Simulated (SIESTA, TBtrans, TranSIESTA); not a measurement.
# Green-function transport: ethenedithiolate between two Cu chains, part 2 of 5

How does ethenedithiolate between two Cu chains carry current as the voltage rises? The current runs along the third cell vector; the first and last atoms are layers of the leads.

SIESTA 5.4.2, TranSIESTA 5.4.2 and TBtrans 5.4.2; PBE, numerical atomic orbitals (SZP), PseudoDojo norm-conserving files converted to PSML; Green functions with half-infinite leads (the session's first sound run).

So far. Step 2 (The electrode): SIESTA lists orbital radii in bohr. The longest on the lead's atoms, 6.29 bohr, is 3.33 Å, so two such orbitals overlap up to 6.66 Å; the nearest atoms of layers two apart are 11.50 Å apart. The projectors of the pseudopotentials let the Hamiltonian reach a little farther than the overlap.

In doubt: a PseudoDojo file used here is known to give poor structures and forces, which bears on pressures, cells, forces and phonons.

## 3. Self-consistent junction, 0 V

This step: PBE, numerical atomic orbitals (SZP), PseudoDojo norm-conserving files converted to PSML; open system by non-equilibrium Green functions (TranSIESTA 5.4.2).

The scattering region is made self-consistent with the leads attached; the density comes from a contour in the complex plane, and the charge is free to flow in or out.

DEV.fdf

```
SystemLabel DEV
NumberOfAtoms 18
NumberOfSpecies 4
%block ChemicalSpeciesLabel
  1 29 Cu
  2 16 S
  3 1 H
  4 6 C
%endblock ChemicalSpeciesLabel
LatticeConstant 1.0 Ang
%block LatticeVectors
  9.394686 0.000000 0.000000
  0.000000 9.000000 0.000000
  0.000000 0.000000 33.055357
%endblock LatticeVectors
AtomicCoordinatesFormat Ang
%block AtomicCoordinatesAndAtomicSpecies
  4.697343 4.500000 1.150000 1
  4.697343 4.500000 3.450000 1
  4.697343 4.500000 5.750000 1
  4.697343 4.500000 8.050000 1
  4.697343 4.500000 10.350000 1
  4.697343 4.500000 12.650000 1
  3.579058 4.500004 14.671272 2
  6.144686 4.500004 15.992797 3
  4.056145 4.500004 16.335130 4
  5.338542 4.500003 16.720227 4
  3.250001 4.500004 17.062561 3
  5.815628 4.500004 18.384086 2
  4.697343 4.500000 20.405357 1
  4.697343 4.500000 22.705357 1
  4.697343 4.500000 25.005357 1
  4.697343 4.500000 27.305357 1
  4.697343 4.500000 29.605357 1
  4.697343 4.500000 31.905357 1
%endblock AtomicCoordinatesAndAtomicSpecies
XC.Functional GGA
XC.Authors PBE
PAO.BasisSize SZP
PAO.EnergyShift 0.01 Ry
PAO.SplitNorm 0.15
Mesh.Cutoff 300 Ry
ElectronicTemperature 300 K
Spin non-polarized
MaxSCFIterations 200
SCF.MustConverge true
SCF.DM.Tolerance 0.002
SCF.H.Tolerance 0.03 eV
TS.SCF.DM.Tolerance 0.0001
TS.SCF.H.Tolerance 2.205e-04 Ry
SCF.Mixer.Method Pulay
SCF.Mixer.Weight 0.1
SCF.Mixer.History 10
WriteMullikenPop 1
%block kgrid.MonkhorstPack
  1 0 0 0.0
  0 1 0 0.0
  0 0 5 0.0
%endblock kgrid.MonkhorstPack
%block TS.Elecs
  Left
  Right
%endblock TS.Elecs
%block TS.Elec.Left
  HS ELEC.TSHS
  DM-init bulk
  chemical-potential Left
  semi-inf-direction -A3
  electrode-position 1
  bulk true
  Eta 0.0001 eV
  Out-of-core true
  tbt.Out-of-core false
%endblock TS.Elec.Left
%block TS.Elec.Right
  HS ELEC.TSHS
  DM-init bulk
  chemical-potential Right
  semi-inf-direction +A3
  electrode-position end -1
  bulk true
  Eta 0.0001 eV
  Out-of-core true
  tbt.Out-of-core false
%endblock TS.Elec.Right
%block TS.ChemPots
  Left
  Right
%endblock TS.ChemPots
%block TS.ChemPot.Left
  mu V/2
  contour.eq
    begin
      C-Left
      T-Left
    end
%endblock TS.ChemPot.Left
%block TS.Contour.C-Left
  part circle
  from -130.0 eV + V/2 to -10 kT + V/2
  points 40
  method g-legendre
%endblock TS.Contour.C-Left
%block TS.Contour.T-Left
  part tail
  from prev to inf
  points 10
  method g-fermi
%endblock TS.Contour.T-Left
%block TS.ChemPot.Right
  mu -V/2
  contour.eq
    begin
      C-Right
      T-Right
    end
%endblock TS.ChemPot.Right
%block TS.Contour.C-Right
  part circle
  from -130.0 eV - V/2 to -10 kT - V/2
  points 40
  method g-legendre
%endblock TS.Contour.C-Right
%block TS.Contour.T-Right
  part tail
  from prev to inf
  points 10
  method g-fermi
%endblock TS.Contour.T-Right
TS.Elecs.Neglect.Principal true
TS.Contours.Eq.Pole 2.5 eV
%block TS.Contours.nEq
  neq
%endblock TS.Contours.nEq
%block TS.Contour.nEq.neq
  part line
  from -|V|/2 - 5 kT to |V|/2 + 5 kT
  delta 0.02 eV
  method mid-rule
%endblock TS.Contour.nEq.neq
SaveElectrostaticPotential true
DM.UseSaveDM true
SolutionMethod transiesta
TS.Voltage 0 eV
TS.SCF.dQ.Converge false
TS.Contours.nEq.Eta 0.005 eV
```

Launch:

```sh
$ OMP_NUM_THREADS=1 mpirun -n 2 siesta DEV.fdf > main.scf0.out
```

What it wrote:

```text
[set-up: chosen lines alone; mixer, timer, moment and ruler lines and repeats of a warning are left out throughout]
                           *  WELCOME TO SIESTA  *
reinit: Reading from file DEV.fdf
reinit: System Label: DEV
Semicore shell(s) with  8 electrons included in the valence for Cu
# WARNING: This information might be incomplete!
siesta: System type = chain
initatomlists: Number of atoms, orbitals, and projectors:     18   200   278
redata: Spin configuration                          = none
redata: Mesh Cutoff                                 =   300.0000 Ry
redata: Max. number of SCF Iter                     =      200
Total number of electrons:   250.000000
siesta: k-grid: Number of k-points = 3
ts: Voltage                                         =    0.0000 Volts
ts: Electronic temperature                          =  300.000000 K
ts: Solution method                                 =    BTD
ts:           >> Electrodes <<
ts: >> Left
ts:   Semi-infinite direction for electrode         = negative wrt. E3
ts:   Chemical shift                                =    0.000000 eV
ts:   Electronic temperature                        =  300.000000 K
ts:   Bulk H, S in electrode region                 =    T
ts: >> Right
ts:   Semi-infinite direction for electrode         = positive wrt. E3
ts:   Chemical shift                                =    0.000000 eV
ts:   Electronic temperature                        =  300.000000 K
ts:   Bulk H, S in electrode region                 =    T
ts:            >> Residual contour <<
ts:    Number of poles                              =   16
ts:          >> Equilibrium contour <<
 Left principal cell is perfect!
 Right principal cell is perfect!
Attempting to read DM, EDM from TSDE file... Failed...
Attempting to read DM from file... Failed...
transiesta: Initialization run using siesta
InitMesh: MESH = 100 x 96 x 360 = 3456000
InitMesh: Mesh cutoff (required, used) =   300.000   313.139 Ry
[...]
iscf     Eharris(eV)        E_KS(eV)     FreeEng(eV)     dDmax    Ef(eV) dHmax(eV)
   scf:    1   -59486.245571   -61723.180991   -61723.511485  1.175929  2.186562103.281728
   scf:    2   -51098.225377   -59190.119525   -59190.191208  1.792189  2.128281406.355515
   scf:    3   -63010.615112   -62792.342452   -62792.456558  1.983386 -2.331924 20.879111
   scf:    4   -62737.437489   -62778.545201   -62778.632226  0.335318 -2.071819 32.524586
   scf:    5   -62740.170802   -62764.246884   -62764.341704  0.311998 -2.304523 44.827884
   scf:    6   -62703.016701   -62786.094704   -62786.211992  0.551887 -2.553313 18.392679
   scf:    7   -62791.543196   -62788.871342   -62788.992563  0.018495 -2.566628 16.970808
   scf:    8   -62794.652900   -62791.896567   -62792.021694  0.023971 -2.552868 15.068591
   scf:    9   -62789.025388   -62805.118236   -62805.186988  0.374709 -2.828879 12.302411
   scf:   10   -62803.873126   -62804.868517   -62804.904720  0.037312 -2.902220 11.727887
   scf:   11   -62809.146604   -62807.790322   -62807.868362  0.138288 -2.909163  6.177132
   scf:   12   -62805.119486   -62807.222543   -62807.320430  0.167195 -2.921645  5.323603
   scf:   13   -62808.494926   -62808.306792   -62808.411454  0.146317 -2.968906  2.071107
   scf:   14   -62808.232949   -62808.393762   -62808.487836  0.083625 -3.030423  2.140297
   scf:   15   -62806.903168   -62808.226856   -62808.292759  0.105801 -3.069763  3.507699
   scf:   16   -62807.937911   -62808.094394   -62808.157897  0.012731 -3.100583  3.543494
   scf:   17   -62808.807107   -62808.566630   -62808.642583  0.049571 -3.080839  1.300154
   scf:   18   -62808.645763   -62808.613462   -62808.692317  0.010775 -3.072418  0.742659
   scf:   19   -62808.627941   -62808.622340   -62808.701953  0.003522 -3.053834  0.585153
   scf:   20   -62808.629751   -62808.626276   -62808.706385  0.001958 -3.053429  0.480195
   scf:   21   -62808.632768   -62808.632896   -62808.715047  0.008070 -3.042425  0.093283
   scf:   22   -62808.631655   -62808.632649   -62808.715309  0.003039 -3.043303  0.048892
   scf:   23   -62808.633437   -62808.633176   -62808.715431  0.001108 -3.044915  0.034929
   scf:   24   -62808.632766   -62808.633021   -62808.715448  0.000997 -3.045606  0.023173
SCF Convergence by DM+H criterion
max |DM_out - DM_in|         :     0.0009972378
max |H_out - H_in|      (eV) :     0.0231726857
SCF cycle converged after 24 iterations
[...]
*  WELCOME TO TRANSIESTA  *
[...]
transiesta: Initializing bulk DM in electrodes.
[...]
transiesta: Charge distribution, target =    250.00000
Total charge                  [Q]  :    249.79645
Device                        [D]  :     97.41893
Left                          [E1] :    75.64440
Left                 / device [C1] :     0.36656
Right                         [E2] :    75.64440
Right                / device [C2] :     0.36657
Other                         [O]  :      0.35560
Excess charge                [dQ]  : -2.03547E-01
[... further lines left out ...]
ts-q:    97.038    75.644     0.426    75.644     0.427 -0.465E+00
ts-scf:    7   -74596.987980   -74600.372707   -74600.372707  0.132161 -3.045606  3.822731
ts-q:    97.094    75.644     0.426    75.644     0.426 -0.409E+00
ts-scf:    8   -74601.017173   -74600.674603   -74600.674603  0.013643 -3.045606  3.378052
ts-q:    97.475    75.644     0.425    75.644     0.424 -0.314E-01
ts-scf:    9   -74603.348029   -74602.202016   -74602.202016  0.098129 -3.045606  0.350056
ts-q:    97.536    75.644     0.424    75.644     0.424  0.291E-01
ts-scf:   10   -74602.530965   -74602.379408   -74602.379408  0.015954 -3.045606  0.273165
ts-q:    97.663    75.644     0.424    75.644     0.424  0.155E+00
ts-scf:   11   -74602.998831   -74602.744283   -74602.744283  0.030909 -3.045606  1.170619
ts-q:    97.625    75.644     0.424    75.644     0.424  0.117E+00
ts-scf:   12   -74602.563022   -74602.645693   -74602.645693  0.009528 -3.045606  0.872697
ts-q:    97.447    75.644     0.424    75.644     0.424 -0.607E-01
ts-scf:   13   -74601.461574   -74602.086320   -74602.086320  0.046950 -3.045606  0.572342
ts-q:    97.489    75.644     0.424    75.644     0.424 -0.182E-01
ts-scf:   14   -74602.376305   -74602.236864   -74602.236864  0.011068 -3.045606  0.228491
ts-q:    97.513    75.644     0.424    75.644     0.424  0.532E-02
ts-scf:   15   -74602.389608   -74602.316496   -74602.316496  0.006460 -3.045606  0.032560
ts-q:    97.514    75.644     0.424    75.644     0.424  0.642E-02
ts-scf:   16   -74602.324445   -74602.320595   -74602.320595  0.000275 -3.045606  0.023794
ts-q:    97.517    75.644     0.424    75.644     0.424  0.903E-02
ts-scf:   17   -74602.337196   -74602.329204   -74602.329204  0.000693 -3.045606  0.002491
ts-q:    97.517    75.644     0.424    75.644     0.424  0.936E-02
ts-scf:   18   -74602.332329   -74602.330805   -74602.330805  0.000091 -3.045606  0.000349
SCF Convergence by DM+H criterion
max |DM_out - DM_in|         :     0.0000908331
max |H_out - H_in|      (eV) :     0.0003494724
     Q(TS) - Q(dev)          :     0.0093627385
SCF cycle converged after 18 iterations
[...]
siesta: E_KS(eV) =           -62810.6484
[...]
Max    3.358732    constrained
[...]
Max    3.358732    constrained
[...]
transiesta: Charge distribution, target =    250.00000
Total charge                  [Q]  :    250.00936
Device                        [D]  :     97.51703
Left                          [E1] :    75.64440
Left                 / device [C1] :     0.42397
Right                         [E2] :    75.64440
Right                / device [C2] :     0.42397
Other                         [O]  :      0.35560
Excess charge                [dQ]  :  9.36274E-03
[...]
siesta: Final energy (eV):
siesta:  Band Struct. =   -8580.826161
siesta:       Kinetic =   29086.721284
siesta:       Hartree =   54679.878553
siesta:         Edftu =       0.000000
siesta:       Eso     =       0.000000
siesta:    Ext. field =       0.000000
siesta:         Exch. =   -7540.710656
siesta:         Corr. =    -397.292815
siesta:     Bulk bias =       0.000000
siesta:   Exch.-corr. =   -7938.003470
siesta:  Ion-electron = -138821.121483
siesta:       Ion-ion =     181.876765
siesta:       Ekinion =       0.000000
siesta: D3 dispersion =       0.000000
siesta:         Total =  -62810.648351
ts:         E-dN  =       0.000000
ts:     Band Stru =   -3012.803501
ts:       Kinetic =    9988.291391
ts:      Ion-elec = -131514.374045
ts:         Total =  -74602.330805
siesta:         Fermi =      -3.045606
siesta: Atomic forces (eV/Ang):
siesta:      1   -0.000006    0.000000    0.003345
siesta:      2   -0.000065    0.000000    0.020729
siesta:      3   -0.008956    0.000000    0.249755
siesta:      4    0.069608   -0.000000   -0.669973
siesta:      5   -0.151402    0.000000    0.018342
siesta:      6   -0.289774    0.000002    0.718591
siesta:      7   -0.734523   -0.000000   -2.558161
siesta:      8    1.940113    0.000000   -1.944732
siesta:      9   -1.405862   -0.000002   -3.358669
siesta:     10    1.405844   -0.000002    3.358732
siesta:     11   -1.940090    0.000000    1.944706
siesta:     12    0.734507   -0.000001    2.558151
siesta:     13    0.289783    0.000002   -0.718584
siesta:     14    0.151404    0.000000   -0.018343
siesta:     15   -0.069608   -0.000000    0.669966
siesta:     16    0.008956    0.000000   -0.249759
siesta:     17    0.000065    0.000000   -0.020740
siesta:     18    0.000006    0.000000   -0.003355
siesta: ----------------------------------------
siesta:    Tot   -0.000000   -0.000000    0.000000
[...]
WARNING: BASIS_ENTHALPY and BASIS_HARRIS_ENTHALPY files are deprecated. They will be removed in future releases.
[...]
Mulliken Atomic Populations:
Atom #   charge [q] valence [e]  Species
     1     0.000000   19.000000  Cu
     2     0.000000   19.000000  Cu
     3    -0.001337   19.001337  Cu
     4    -0.032847   19.032847  Cu
     5    -0.011387   19.011387  Cu
     6     0.216709   18.783291  Cu
     7    -0.026067    6.026067  S
     8     0.177408    0.822592  H
     9    -0.327165    4.327165  C
    10    -0.327165    4.327165  C
    11     0.177408    0.822592  H
    12    -0.026064    6.026064  S
    13     0.216709   18.783291  Cu
    14    -0.011381   19.011381  Cu
    15    -0.032846   19.032846  Cu
    16    -0.001337   19.001337  Cu
    17    -0.000000   19.000000  Cu
    18     0.000000   19.000000  Cu
--------------------
 Total    -0.009363
[...]
dhscf: Vacuum level (max, mean) =    1.588053    0.334086 eV
[...]
Job completed
Job completed
```

It took 51 s on 2 MPI ranks of Arm Neoverse V2, shared host; peak memory 0.77 GiB.

Numbers from this step:

```
orbitals                         : 200
excess charge of the open region : 0.00936 e
```

The open region is not held to a fixed charge; it ends 0.0094 electron over neutrality, which is small. The largest force on an atom between the electrode layers and over 3 Å from them is 3.6 eV/Å, so this geometry lies far from its minimum at this level.

## 4. Transmission at zero bias

This step: PBE, numerical atomic orbitals (SZP), PseudoDojo norm-conserving files converted to PSML; open system by non-equilibrium Green functions (TBtrans 5.4.2).

T(E) comes from the Green function of the saved Hamiltonian with both leads attached, energy by energy.

TBT.fdf

```
TS.Voltage 0 eV
%block TBT.k
  1 0 0 0.0
  0 1 0 0.0
  0 0 1 0.0
%endblock TBT.k
%block TBT.Contour.line
  from -2.0125 eV to 2.0125 eV
  delta 0.025 eV
  method mid-rule
%endblock TBT.Contour.line
TBT.T.Bulk true
TBT.DOS.Gf true
TBT.T.Eig 3
TBT.Elecs.Eta 0.0001 eV
TBT.DOS.A true
TBT.Current.Orb true
%include DEV.fdf
```

Launch:

```sh
$ OMP_NUM_THREADS=1 mpirun -n 2 tbtrans TBT.fdf > main.tbt0.out
```

What it wrote:

```text
[set-up: chosen lines alone; mixer, timer, moment and ruler lines and repeats of a warning are left out throughout]
                           *  WELCOME TO TBtrans  *
reinit: Reading from file TBT.fdf
reinit: System Label: DEV
tbt: Number of transport k-points = 1
tbt: Electronic temperature (reference)             =  300.0000 K
tbt: No applied bias
tbt:           >> Electrodes <<
tbt: >> Left
tbt:   Chemical shift                               =    0.000000 eV
tbt:   Electronic temperature                       =  300.000000 K
tbt:   Electrode self-energy imaginary Eta          =  0.1000E-03 eV
tbt: >> Right
tbt:   Chemical shift                               =    0.000000 eV
tbt:   Electronic temperature                       =  300.000000 K
tbt:   Electrode self-energy imaginary Eta          =  0.1000E-03 eV
ts:              >> TBtrans contour <<
 Left principal cell is perfect!
 Right principal cell is perfect!
Region (10): [A]-device
  [ 5 -- 14 ]
  [ 1 -- 4 ]
  [ 5 -- 6 ]
  [ 15 -- 18 ]
  [ 13 -- 14 ]
Region (4): [TRI] device region
tbt: [memory] sum of electrode and sparse: 604.219 kB
tbt: Estimated file size of DEV.TBT.nc: 3.821 MB
[...]
Currents (ensure entire Fermi function window):
Left -> Right, V [V] / I [A]:  0.00000     V /  0.00000     A
Left -> Right, V [V] / P [W]:  0.00000     V /  0.00000     W
```

Elapsed: 2 s, on 2 MPI ranks; peak memory 0.21 GiB.

Numbers from this step:

```
transmission at the Fermi level : 0.01095
open channels of the lead       : 0.9995
conductance                     : 0.1078 G₀
thermopower                     : 169.5 μV/K
```

One spin. The transmission by energy, zero at the Fermi level:

```csv
energy (eV),transmission
-2.000,0.316
-1.800,0.182
-1.600,0.601
-1.575,1.27
-1.400,0.968
-1.200,0.858
-1.000,1.10
-0.875,1.36
-0.825,0.581
-0.800,0.538
-0.600,0.239
-0.400,0.310
-0.200,0.397
-0.125,0.425
0.000,0.0109
0.200,0.00362
0.400,0.00188
0.600,0.00113
0.800,7.2e-4
1.000,4.6e-4
1.200,2.8e-4
1.400,1.6e-4
1.600,8.3e-5
1.800,3.2e-5
2.000,5.7e-6
```

Mulliken DOS an atom, one spin over height of the atomic layer and energy from the Fermi level.

log10 of the mean of each cell in states/eV. Values, 12 rows by 8 columns:
```
-1.0 -1.3 -1.9 -2.7 -2.7 -1.9 -1.3 -1.0
-1.0 -1.3 -1.8 -2.6 -2.6 -1.8 -1.3 -1.0
-0.9 -1.2 -1.7 -2.6 -2.6 -1.7 -1.2 -0.9
-0.8 -1.1 -1.6 -2.6 -2.6 -1.6 -1.1 -0.8
-0.7 -1.0 -1.5 -2.5 -2.5 -1.5 -1.0 -0.7
-0.5 -0.9 -1.2 -2.1 -2.1 -1.2 -0.9 -0.5
 0.8 -0.1 -0.5 -1.3 -1.3 -0.5 -0.1  0.8
 0.6  0.2 -0.7 -1.6 -1.6 -0.7  0.2  0.6
 0.1  0.9 -0.3 -1.4 -1.4 -0.3  0.9  0.1
-0.1  0.2 -0.4 -1.4 -1.4 -0.4  0.2 -0.1
 0.2  0.3 -0.4 -1.5 -1.5 -0.4  0.3  0.2
-0.8 -0.6 -0.3 -1.8 -1.8 -0.3 -0.6 -0.8
```
Columns: height of the atomic layer (Å) from 10.3 to 22.7 (not evenly spaced); rows upwards: energy from the Fermi level (eV) from -2 to 2.

One spin. Table of open channels of the lead by energy, zero at the Fermi level:

energy (eV), open channels of the lead and a bar from the least value:
```
   -2.000       1.00 
   -1.800       1.00 
   -1.600       1.00 
   -1.400       3.00 ############
   -1.200       3.00 ############
   -1.000       3.00 ############
   -0.800       4.99 ########################
   -0.600       4.00 ##################
   -0.400       5.98 ##############################
   -0.200       4.00 ##################
    0.000       1.00 
    0.200       1.00 
    0.400       1.00 
    0.600       1.00 
    0.800       1.00 
    1.000       1.00 
    1.200       1.00 
    1.400       1.00 
    1.600       1.00 
    1.800       1.00 
    2.000       1.00
```

Eigenchannel transmission against energy, zero at the Fermi level:

```csv
energy (eV),channel 1,channel 2,channel 3
-2.000,0.316,8.4e-13,1.2e-14
-1.900,0.234,8.5e-12,1.3e-13
-1.800,0.182,2.6e-10,2.3e-12
-1.700,0.184,2.1e-6,1.1e-10
-1.600,0.600,7.2e-4,8.8e-6
-1.500,0.863,0.145,0.0870
-1.400,0.786,0.0990,0.0835
-1.300,0.733,0.0797,0.0776
-1.200,0.709,0.0788,0.0693
-1.100,0.743,0.0837,0.0726
-1.000,0.898,0.102,0.0981
-0.900,0.889,0.323,0.0658
-0.800,0.511,0.0174,0.00920
-0.700,0.162,0.0897,0.0258
-0.600,0.158,0.0555,0.0253
-0.500,0.219,0.0264,0.0239
-0.400,0.272,0.0223,0.0155
-0.300,0.332,0.0207,0.0102
-0.200,0.368,0.0209,0.00794
-0.100,0.395,0.0211,0.00452
0.000,0.0109,5.8e-6,2.6e-9
0.100,0.00565,1.3e-8,1.5e-11
0.200,0.00362,4.5e-10,2.1e-12
0.300,0.00253,6.0e-11,6.3e-13
0.400,0.00188,1.4e-11,2.8e-13
0.500,0.00144,4.8e-12,1.7e-13
0.600,0.00113,2.1e-12,1.2e-13
0.700,9.0e-4,1.0e-12,1.0e-13
0.800,7.2e-4,6.2e-13,9.6e-14
0.900,5.7e-4,4.1e-13,9.8e-14
1.000,4.6e-4,3.1e-13,1.1e-13
1.100,3.6e-4,2.6e-13,1.2e-13
1.200,2.8e-4,2.3e-13,1.5e-13
1.300,2.2e-4,2.3e-13,1.9e-13
1.400,1.6e-4,2.6e-13,2.5e-13
1.500,1.2e-4,3.9e-13,3.0e-13
1.600,8.3e-5,6.3e-13,3.9e-13
```

The conductance is 0.108 G0. That is a thermal mean; T at the Fermi level itself gives 0.0109 G0. By hand: With G0 = 2e²/h = 77.48 µS, G = 0.108 × 77.48 µS = 8.35 µS, a resistance of 120 kΩ.

(Continued in part 3 of 5.)

[Logs are printed without paths, hosts, clocks, repeated set-up lines and the standing remarks that a program may print on its own settings, such as how far it seeks lower states.]

[Hosts, paths, dates, database ids (printed as entryN), source tags and the programs' standing remarks are cut or masked in the printed files.]

[The hand estimate by Mott's formula is printed only where it lies within 25 % of the full integral.]
